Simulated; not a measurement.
# 2H-TiCl2 monolayer in a perpendicular field, part 2 of 3

What dipole does a perpendicular field induce in the 2H-TiCl2 monolayer, and does the gap follow? A positive field points along +c.

Plane-wave DFT, PBE-D3(BJ), built-in PAW (the session's first sound run).

So far. Step 2 (Relaxing the slab): The lattice constant a goes from 3.377 to 3.238 Å.

## (3) Single point, field 0

A sawtooth potential applies the field, turning back in the middle of the vacuum. With the dipole correction the typed value is the field outside the slab. The induced dipole is small, so the SCF threshold is tight.

The cell differs from the one that the last finished run ended in (c 37.619 → 21.172 Å).

File input.yaml:

```yaml
crystal:
  lattice:
    - [3.2384163018, 0.0, 0.0]
    - [-1.6192081509, 2.8045507854, 0.0]
    - [0.0, 0.0, 21.1715265034]
  atoms:
    - { symbol: Cl, position: [0.3333333333, 0.6666666667, 0.4250992482] }
    - { symbol: Ti, position: [0.0, 0.0, 0.5] }
    - { symbol: Cl, position: [0.3333333333, 0.6666666667, 0.5749007518] }
kpoints:
  mp_grid: { grid: [18, 18, 1] }
  band_path:
    path: [[0, 0, 0], [0.5, 0, 0], [0.33333333, 0.33333333, 0], [0, 0, 0]]
    npoints: 16
hamiltonian:
  xc: pbe
  dispersion: d3bj
scf:
  occupations: { method: fermi_dirac, width: 0.05 }
  convergence: { dr2_threshold: 1.0e-10 }
efield:
  axis: 3
  dipole_correction: true
  ramp_position: 0.97
  ramp_width: 0.06
  amplitude: 0
output:
  dos: { projected: true, e_range: [-6, 5] }
  bader: true
  write_potential: true
  write_density: true
  volumetric_format: npy
  elf: true
```

Command:

```
$ dft run input.yaml --threads 2 --pin off --max-ram 3072MiB --backend cpu --events-out ev --progress --plain --runs-dir out
```

Numbers of over 12 decimals in the logs are rounded to 6 here.

The program printed:

```text
[...]
Crystal: 3 atoms, lattice volume = 192.286 Å³
Basis set: ecut = 420 eV, 3815 PW (Γ)
Bands: 17, of which v1, the nominal top of the filled ones, is band 13 counted from 1 (12 counted from 0)
Symmetry: 6 space group operations
k-points: 37 of 324 (time reversal used)
[...]
SCF iter   1: F=—  HF=-4663.978675 eV  |F-HF|=—  |Δ(HF+E_count)|=         —  Δρ=2.91e-3  dr2=1.59e-2  ethr=1.77e-3  p=0.000 e·Å  D=3.03e-14 V/Å  ΔV_dip=-0.00 eV  dr2_dipole=1.64e-9  V_vac-E_F(+/−)=3.92/3.92 eV  ⟨swp⟩=8.2  Hψ=3955  notcnv=0
efield: sawtooth ramp at fractional position 0.9700 (set: `efield.ramp_position`, or a place that a band, a saddle search or an elastic batch's reference lends), width 0.0600; the density the first Hamiltonian is built on has a dipole p = 0.000 e·Å; the dipole correction subtracts the counter field D = 3.03e-14 V/Å, which shifts the + side's vacuum level by -0.00 eV against the − side's; the planar-averaged density in the ramp window peaks in size at 8.6e-6 e/Å³
[...]
SCF iter   2: F=—  HF=-4663.980633 eV  |F-HF|=—  |Δ(HF+E_count)|=   1.96e-3  Δρ=2.03e-3  dr2=1.56e-2  ethr=6.13e-5  p=-0.000 e·Å  D=-2.78e-5 V/Å  ΔV_dip=0.00 eV  dr2_dipole=2.27e-8  V_vac-E_F(+/−)=3.70/3.70 eV  ⟨swp⟩=2.0  Hψ=1330  notcnv=0
[...]
SCF iter  12: F=-4663.979097 eV  HF=-4663.979097 eV  |F-HF|=2.55e-11  |Δ(HF+E_count)|=  7.00e-11  Δρ=4.14e-8  dr2=6.58e-12  ethr=1.00e-12  p=0.000 e·Å  D=1.52e-7 V/Å  ΔV_dip=-0.00 eV  dr2_dipole=4.73e-13  V_vac-E_F(+/−)=3.80/3.80 eV  ⟨swp⟩=3.9  Hψ=1892  notcnv=0
SCF 1 converged in 12 iterations: F = -4663.979097 eV  dr2 = 6.58e-12
[...]
NSCF: frozen V_eff on 49 k-points
efield: sawtooth ramp at fractional position 0.9700 (kept from the solve that this one continues, or follows in the run), width 0.0600; the density the first Hamiltonian is built on has a dipole p = 0.000 e·Å; the dipole correction subtracts the counter field D = 1.52e-7 V/Å, which shifts the + side's vacuum level by -0.00 eV against the − side's; the planar-averaged density in the ramp window peaks in size at 1.6e-6 e/Å³
WARN: The output density's exchange-correlation potential varies sharply where the density is thin. Do not read a vacuum level from v_tot or v_xc, or from such a field of the output density. On a cell that repeats whose density bears no net charge and no dipole along the vacuum's axis use v_es (v_loc + v_h of the components); under efield.dipole_correction with no amplitude use v_es + v_field, which holds any externa [...]
SCF converged after 12 iterations
Free energy (F): -4663.979097 eV
[...]
Internal energy: -4663.979088 eV  (E = F + TS)
E sigma→0 (E₀):  -4663.979092 eV
Entropy (-TS):   -0.000009 eV (-0.003 meV/atom)
Fermi energy:    0.110243 eV
Dipole field:    D = -0.000001 V/Å  (p = -0.000001 e·Å, saw-weighted, corrected)
Work function:   Φ+ = 3.8027 eV   Φ− = 3.8027 eV
Levels:          The Fermi level and band energies are counted from a zero that moves with the ramp; work functions are not
[...]
--- Band table (eV; the first three rows and the last of 37) ---
  k-point 0: bands = [... 9 lower, -4.3502, -3.9682, -3.9682, -0.5542, 0.7379, 0.7379, 1.0323, 1.0323]
  k-point 1: bands = [... 9 lower, -4.3539, -4.0684, -4.0125, -0.5619, 0.7126, 0.7478, 1.0254, 1.0732]
  k-point 2: bands = [... 9 lower, -4.3656, -4.3366, -4.1348, -0.5990, 0.6688, 0.7815, 1.0287, 1.1840]
  k-point 36: bands = [... 9 lower, -6.2440, -6.0152, -4.9337, -0.2946, 0.9966, 1.5211, 1.8358, 2.2794]
--- Bader charges: 3 sites ---
  site symbol  charge [e]  shift [e]
     0     Cl     -0.6702     0.0004
     1     Ti      1.3404     0.0008
     2     Cl     -0.6702     0.0004
  estimated error of the sums over rays = 6.1e-4 e
```

Wall time 9.9 s (2 threads of Intel Xeon 6975P-C (Granite Rapids), shared host); peak memory 0.65 GiB; 19 s of CPU time.

The column dr2 measures how far the density is from self-consistency, as an energy; F and HF (Harris–Foulkes) agree once it is small.

Numbers from this step:

```
dipole along the normal            : -8.41e-7 e·Å
gap along the path                 : 0.9174 eV
smallest direct gap along the path : 1.257 eV
ionisation energy, upper face      : 4.208 eV
electron affinity, upper face      : 3.290 eV
gap, the smaller of path and mesh  : 0.9174 eV
```

Running mean over a fixed 2.8 Å (it still follows the layers) of the planar mean; the ramp of the sawtooth is left out. The electron's electrostatic potential energy less the Fermi level by z:

```tsv
z (Å)	electron's electrostatic potential energy less the Fermi level (eV)
3.0	3.80
3.5	3.80
4.0	3.80
4.5	3.80
5.0	3.80
5.5	3.80
6.0	3.78
6.5	3.68
7.0	3.11
7.5	1.23
8.0	-1.17
8.5	-3.01
9.0	-5.23
9.5	-7.65
10.0	-8.67
10.5	-8.34
11.0	-8.56
11.5	-8.25
12.0	-6.10
12.5	-3.68
13.0	-1.85
13.5	0.383
14.0	2.62
14.5	3.58
15.0	3.76
15.5	3.79
16.0	3.80
16.5	3.80
17.0	3.80
17.5	3.80
18.0	3.80
```

The density of states has structure finer than the step of the table below, so its rows give means over 0.2 eV, whole bins alone (the curve runs from -6 to 0.62 eV). Peaks (eV: height): -5.01: 18.0, -1.01: 4.38, 0.56: 6.69.

The density of states by energy, zero at the Fermi level of the run, which the smearing sets inside the gap; means over each step:

energy (eV), density of states (states/eV a cell) and a bar:
```
     -5.8        2.2 ########
     -5.6        2.6 ##########
     -5.4        3.5 #############
     -5.2        4.0 ###############
     -5.0        8.2 ##############################
     -4.8        4.6 #################
     -4.6        4.4 ################
     -4.4        1.8 #######
     -4.2        0.8 ###
     -4.0        0.0 
     -3.8        0.0 
     -3.6        0.0 
     -3.4        0.0 
     -3.2        0.0 
     -3.0        0.0 
     -2.8        0.0 
     -2.6        0.0 
     -2.4        0.0 
     -2.2        0.0 
     -2.0        0.0 
     -1.8        0.0 
     -1.6        0.0 
     -1.4        0.3 #
     -1.2        2.5 #########
     -1.0        3.5 #############
     -0.8        2.4 #########
     -0.6        1.0 ####
     -0.4        0.2 #
     -0.2        0.0 
      0.0        0.0 
      0.2        0.0 
      0.4        0.0
```

Projected DOS per atom over height of the atomic layer and energy from the Fermi level. Layers: Cl Ti Cl from below.

Values in states/eV, 22 rows by 3 columns, each cell a mean:
```
0.17 1.48 0.17
0.00 0.00 0.00
0.00 0.00 0.00
0.01 0.22 0.01
0.07 1.57 0.07
0.11 2.94 0.11
0.05 1.09 0.05
0.00 0.00 0.00
0.00 0.00 0.00
0.00 0.00 0.00
0.00 0.00 0.00
0.00 0.00 0.00
0.00 0.00 0.00
0.00 0.00 0.00
0.00 0.00 0.00
0.11 0.03 0.11
0.62 0.19 0.62
1.97 0.39 1.97
3.17 0.54 3.17
1.76 0.48 1.76
1.21 0.35 1.21
0.95 0.22 0.95
```
Columns: height of the atomic layer (Å) from 9 to 12.2; rows upwards: energy from the Fermi level (eV) from -5.96 to 0.61.

The electronic bands at the labelled points (eV, zero at the Fermi level of the run, which the smearing sets inside the gap):

```tsv
point	band 10	band 11	band 12	band 13	band 14	band 15	band 16	band 17
Γ	-4.46	-4.08	-4.08	-0.66	0.63	0.63	0.92	0.92
halfway	-5.01	-4.72	-4.54	-1.03	0.73	0.91	1.15	1.46
M	-5.22	-5.02	-4.67	-1.33	1.48	1.48	1.65	1.79
halfway	-5.68	-5.53	-5.02	-0.88	1.16	1.56	1.65	1.94
K	-6.35	-6.13	-5.04	-0.40	0.89	1.41	1.73	2.17
halfway	-5.35	-4.87	-4.75	-0.98	0.59	1.17	1.20	1.65
Γ	-4.46	-4.08	-4.08	-0.66	0.63	0.63	0.92	0.92
```

Electrostatic potential energy in the ca plane at fractional y = 0.667, with atoms of Cl within 0.2 Å of it. With pseudopotentials it is smooth inside the atoms' cores, unlike the true potential.

Values in eV, 5 rows by 16 columns, each cell a mean:
```
  4   4   4   4   4   4   3   1  -8  -7   1   3   4   4   4   4
  4   4   4   4   4   4   2  -4  -5  -5  -4   2   4   4   4   4
  4   4   4   4   4   4  -8 -38  -6  -7 -38  -7   4   4   4   4
  4   4   4   4   4   4 -12 -45  -8  -9 -45 -11   4   4   4   4
  4   4   4   4   4   4  -1 -14  -4  -4 -14   0   4   4   4   4
```
Columns run along c (16.0 Å, from fractional 0.08 to 0.84 of the cell; values clipped at the 3rd and 97th percentile), rows up along a (3.2 Å). Atoms in or near the plane, at fractional coordinates: Cl at (0.43, 0.33), Cl at (0.57, 0.33).

Valence density in the ca plane at fractional y = 0.667, with atoms of Cl within 0.2 Å of it. It is the smooth field of the valence electrons, not physical close to the nuclei.

Ten even steps from '0' (0.0 e/Å³) to '9' (1.6 e/Å³), each cell a mean:
```
00000000000000000000111122111000000000000000
00000000000000000000001122100000000000000000
00000000000000000012321111122210000000000000
00000000000000000137873111258852000000000000
00000000000000000279596211497693000000000000
00000000000000000278496211496594100000000000
00000000000000000148984111369962000000000000
00000000000000000013332111123320000000000000
```
Columns run along c (16.0 Å, from fractional 0.08 to 0.84 of the cell), rows up along a (3.2 Å). Atoms in or near the plane, at fractional coordinates: Cl at (0.43, 0.33), Cl at (0.57, 0.33).

ELF in the ca plane at fractional y = 0.667, with atoms of Cl within 0.2 Å of it. It is the smooth field of the valence electrons, not physical close to the nuclei.

Values, 5 rows by 16 columns, each cell a mean:
```
0.00 0.00 0.00 0.00 0.00 0.01 0.08 0.19 0.15 0.15 0.19 0.08 0.01 0.00 0.00 0.00
0.00 0.00 0.00 0.00 0.00 0.06 0.40 0.60 0.22 0.22 0.60 0.39 0.05 0.00 0.00 0.00
0.00 0.00 0.00 0.00 0.01 0.25 0.81 0.75 0.47 0.49 0.76 0.81 0.24 0.01 0.00 0.00
0.00 0.00 0.00 0.00 0.01 0.30 0.84 0.63 0.51 0.52 0.63 0.84 0.28 0.01 0.00 0.00
0.00 0.00 0.00 0.00 0.00 0.13 0.64 0.79 0.32 0.34 0.80 0.63 0.12 0.00 0.00 0.00
```
Columns run along c (16.0 Å, from fractional 0.08 to 0.84 of the cell), rows up along a (3.2 Å). Atoms in or near the plane, at fractional coordinates: Cl at (0.43, 0.33), Cl at (0.57, 0.33).

The gap is 0.92 eV, with the valence edge 4.21 eV and the conduction edge 3.29 eV under the upper vacuum level.

## (4) Single point, field 0.05 V/Å

input.yaml: that of step 3 with these lines changed.

```diff
@@ -25,6 +25,4 @@
   ramp_width: 0.06
-  amplitude: 0
+  amplitude: 0.05
 output:
-  dos: { projected: true, e_range: [-6, 5] }
-  bader: true
   write_potential: true
@@ -32,2 +30 @@
   volumetric_format: npy
-  elf: true
```

The program printed:

```text
[...]
Crystal: 3 atoms, lattice volume = 192.286 Å³
Basis set: ecut = 420 eV, 3815 PW (Γ)
Bands: 17, of which v1, the nominal top of the filled ones, is band 13 counted from 1 (12 counted from 0)
Symmetry: 6 space group operations
k-points: 37 of 324 (time reversal used)
[...]
--- Band table (eV; the first three rows and the last of 37) ---
  k-point 0: bands = [... 9 lower, -4.3505, -3.9681, -3.9681, -0.5543, 0.7378, 0.7378, 1.0322, 1.0322]
  k-point 1: bands = [... 9 lower, -4.3542, -4.0683, -4.0124, -0.5620, 0.7125, 0.7477, 1.0253, 1.0731]
  k-point 2: bands = [... 9 lower, -4.3660, -4.3366, -4.1346, -0.5991, 0.6687, 0.7814, 1.0286, 1.1840]
  k-point 36: bands = [... 9 lower, -6.2442, -6.0152, -4.9337, -0.2947, 0.9966, 1.5210, 1.8357, 2.2793]
[key lines of the parts left out:]
SCF converged after 12 iterations
Free energy (F): -4663.979389 eV
Fermi energy:    0.110128 eV
Dipole field:    D = 0.010975 V/Å  (p = 0.011663 e·Å, saw-weighted, corrected)
```

It took 5.1 s on 2 threads; peak memory 0.6 GiB.

The dipole is 0.0117 e·Å, and the gap 0.917 eV.

## (5) Atoms held, field -0.05 V/Å

input.yaml: that of step 4 with these lines changed.

```diff
@@ -25,3 +25,3 @@
   ramp_width: 0.06
-  amplitude: 0.05
+  amplitude: -0.05
 output:
```

The program printed:

```text
[...]
Crystal: 3 atoms, lattice volume = 192.286 Å³
Basis set: ecut = 420 eV, 3815 PW (Γ)
Bands: 17, of which v1, the nominal top of the filled ones, is band 13 counted from 1 (12 counted from 0)
Symmetry: 6 space group operations
k-points: 37 of 324 (time reversal used)
[...]
--- Band table (eV; the first three rows and the last of 37) ---
  k-point 0: bands = [... 9 lower, -4.3505, -3.9681, -3.9681, -0.5543, 0.7378, 0.7378, 1.0322, 1.0322]
  k-point 1: bands = [... 9 lower, -4.3542, -4.0683, -4.0124, -0.5620, 0.7125, 0.7477, 1.0253, 1.0731]
  k-point 2: bands = [... 9 lower, -4.3660, -4.3366, -4.1346, -0.5991, 0.6687, 0.7814, 1.0286, 1.1840]
  k-point 36: bands = [... 9 lower, -6.2442, -6.0152, -4.9337, -0.2947, 0.9966, 1.5210, 1.8357, 2.2793]
[key lines of the parts left out:]
SCF converged after 12 iterations
Free energy (F): -4663.979389 eV
Fermi energy:    0.110128 eV
Dipole field:    D = -0.010975 V/Å  (p = -0.011663 e·Å, saw-weighted, corrected)
```

Elapsed: 5 s, on 2 threads; peak memory 0.6 GiB; 9.8 s of CPU time.

The dipole is -0.0117 e·Å, and the gap 0.917 eV.

## (6) Atoms held, field 0.1 V/Å

input.yaml: that of step 5 with these lines changed.

```diff
@@ -25,3 +25,3 @@
   ramp_width: 0.06
-  amplitude: -0.05
+  amplitude: 0.1
 output:
```

The program printed:

```text
[...]
Crystal: 3 atoms, lattice volume = 192.286 Å³
Basis set: ecut = 420 eV, 3815 PW (Γ)
Bands: 17, of which v1, the nominal top of the filled ones, is band 13 counted from 1 (12 counted from 0)
Symmetry: 6 space group operations
k-points: 37 of 324 (time reversal used)
[...]
--- Band table (eV; the first three rows and the last of 37) ---
  k-point 0: bands = [... 9 lower, -4.3513, -3.9679, -3.9679, -0.5547, 0.7375, 0.7375, 1.0320, 1.0320]
  k-point 1: bands = [... 9 lower, -4.3551, -4.0682, -4.0120, -0.5623, 0.7122, 0.7474, 1.0250, 1.0728]
  k-point 2: bands = [... 9 lower, -4.3672, -4.3365, -4.1340, -0.5995, 0.6683, 0.7811, 1.0283, 1.1837]
  k-point 36: bands = [... 9 lower, -6.2448, -6.0151, -4.9337, -0.2950, 0.9963, 1.5206, 1.8353, 2.2790]
[key lines of the parts left out:]
SCF converged after 12 iterations
Free energy (F): -4663.980263 eV
Fermi energy:    0.109753 eV
Dipole field:    D = 0.021951 V/Å  (p = 0.023326 e·Å, saw-weighted, corrected)
```

The job ended after 5.2 s (2 threads; peak memory 0.61 GiB).

The dipole is 0.0233 e·Å, and the gap 0.917 eV.

## (7) Atoms held, field 0.2 V/Å

input.yaml: that of step 6 with these lines changed.

```diff
@@ -25,3 +25,3 @@
   ramp_width: 0.06
-  amplitude: 0.1
+  amplitude: 0.2
 output:
```

The program printed:

```text
[...]
Crystal: 3 atoms, lattice volume = 192.286 Å³
Basis set: ecut = 420 eV, 3815 PW (Γ)
Bands: 17, of which v1, the nominal top of the filled ones, is band 13 counted from 1 (12 counted from 0)
Symmetry: 6 space group operations
k-points: 37 of 324 (time reversal used)
[...]
--- Band table (eV; the first three rows and the last of 37) ---
  k-point 0: bands = [... 9 lower, -4.3547, -3.9670, -3.9670, -0.5561, 0.7363, 0.7363, 1.0309, 1.0309]
  k-point 1: bands = [... 9 lower, -4.3587, -4.0674, -4.0109, -0.5637, 0.7108, 0.7462, 1.0239, 1.0717]
  k-point 2: bands = [... 9 lower, -4.3720, -4.3361, -4.1316, -0.6007, 0.6666, 0.7799, 1.0270, 1.1826]
  k-point 36: bands = [... 9 lower, -6.2471, -6.0147, -4.9337, -0.2962, 0.9951, 1.5194, 1.8341, 2.2779]
[key lines of the parts left out:]
SCF converged after 12 iterations
Free energy (F): -4663.983763 eV
Fermi energy:    0.108288 eV
Dipole field:    D = 0.043913 V/Å  (p = 0.046664 e·Å, saw-weighted, corrected)
```

Run time: 5.2 s. Hardware: 2 threads; peak memory 0.6 GiB; 10 s of CPU time.

The dipole is 0.0467 e·Å, and the gap 0.917 eV.

## (8) Atoms held, field 0.3 V/Å

input.yaml: that of step 7 with these lines changed.

```diff
@@ -25,4 +25,6 @@
   ramp_width: 0.06
-  amplitude: 0.2
+  amplitude: 0.3
 output:
+  dos: { projected: true, e_range: [-6, 5] }
+  bader: true
   write_potential: true
@@ -30 +32,2 @@
   volumetric_format: npy
+  elf: true
```

The program printed:

```text
[...]
Crystal: 3 atoms, lattice volume = 192.286 Å³
Basis set: ecut = 420 eV, 3815 PW (Γ)
Bands: 17, of which v1, the nominal top of the filled ones, is band 13 counted from 1 (12 counted from 0)
Symmetry: 6 space group operations
k-points: 37 of 324 (time reversal used)
[...]
k-point 2: bands = [... 9 lower, -4.3798, -4.3356, -4.1279, -0.6029, 0.6636, 0.7778, 1.0248, 1.1806]
  k-point 36: bands = [... 9 lower, -6.2510, -6.0142, -4.9338, -0.2983, 0.9931, 1.5172, 1.8319, 2.2760]
--- Bader charges: 3 sites ---
  site symbol  charge [e]  shift [e]
     0     Cl     -0.6807     0.0004
     1     Ti      1.3404     0.0008
     2     Cl     -0.6597     0.0004
  estimated error of the sums over rays = 6.1e-4 e
[key lines of the parts left out:]
SCF converged after 13 iterations
Free energy (F): -4663.989597 eV
Fermi energy:    0.105768 eV
Dipole field:    D = 0.065898 V/Å  (p = 0.070026 e·Å, saw-weighted, corrected)
```

The job ended after 11 s (2 threads; peak memory 0.62 GiB).

The dipole is 0.0700 e·Å, and the gap 0.916 eV.

## (9) Response, atoms held

This step: plane-wave DFT, PBE-D3(BJ), built-in PAW; response to a field along the normal, atoms held.

The dipoles give the slope, and the difference of two potentials shows where the field is screened.

This step gave:

```
equivalent conductor thickness p/(ε₀AE) : 4.647 Å
distance between the outer atoms        : 3.172 Å
```

Dipole of the cell against applied field:

```tsv
applied field (V/Å)	dipole of the cell (e·Å)
-0.050	-0.0117
0.000	-8.4e-7
0.050	0.0117
0.100	0.0233
0.200	0.0467
0.300	0.0700
```

Local field over the applied field, running mean. From the potentials at -0.05 and 0.05 V/Å; running mean over 2.5 Å. Table of local field over applied field by z:

```tsv
z (Å)	local field over applied field
4.12	1.000
4.56	0.999
5.00	0.998
5.44	0.994
5.88	0.985
6.32	0.963
6.76	0.910
7.20	0.810
7.65	0.672
8.09	0.516
8.53	0.365
8.97	0.244
9.41	0.164
9.85	0.133
10.29	0.126
10.88	0.126
11.32	0.133
11.76	0.164
12.20	0.244
12.64	0.365
13.09	0.516
13.53	0.672
13.97	0.810
14.41	0.910
14.85	0.963
15.29	0.985
15.73	0.994
16.17	0.998
16.61	0.999
17.05	1.000
```

Electrons, planar mean, per unit field. Induced electron density against z:

z (Å), induced electron density (e/Å³ per V/Å) and a bar from the least value:
```
      4.5    0.00000 ###############
      5.0    0.00001 ###############
      5.5    0.00003 ###############
      6.0    0.00008 ################
      6.5    0.00024 ################
      7.0    0.00071 ##################
      7.5    0.00186 #######################
      8.0    0.00354 ##############################
      8.5    0.00262 ##########################
      9.0    0.00126 #####################
      9.5   -0.00036 ##############
     10.0   -0.00090 ############
     10.5    0.00013 ################
     11.0    0.00027 ################
     11.5    0.00099 ###################
     12.0   -0.00081 ############
     12.5   -0.00193 #######
     13.0   -0.00369 
     13.5   -0.00247 #####
     14.0   -0.00100 ###########
     14.5   -0.00035 ##############
     15.0   -0.00012 ###############
     15.5   -0.00004 ###############
     16.0   -0.00001 ###############
     16.5    0.00000 ###############
     17.0    0.00000 ###############
```

The smaller of the gaps on the path and on the k-mesh, counted as 0 under 0.03 eV. The gap stays at 0.917 eV for applied field from -0.05 to 0.3 V/Å.

By hand: between -0.05 and 0.05 V/Å the dipole changes by 0.02333 e·Å, a slope of 0.2333 e·Å²/V. A perfect conductor of thickness t has p = ε₀AEt, so t = 180.95 × 0.2333 / 9.082 = 4.65 Å (e/ε₀ = 180.95 V·Å, A in Å²).

The induced dipole is that of a conductor 4.65 Å thick.

[end of part 2 of 3]

[Logs are printed without paths, hosts, clocks, repeated set-up lines and the standing remarks that a program may print on its own settings, such as how far it seeks lower states.]

[Hosts, paths, dates, database ids (printed as entryN), source tags and the programs' standing remarks are cut or masked in the printed files.]

[Maps of the electrostatic potential energy from the program leave out the sawtooth potential of an applied field or a dipole correction, so their vacuum need not be flat; planar profiles and work functions include it.]

[The density of states shown here was stored with 400 of the rows of the run's finer table, so its peaks can read low, often by over a quarter, or be missed, and its means over a window can be off by a tenth or more.]
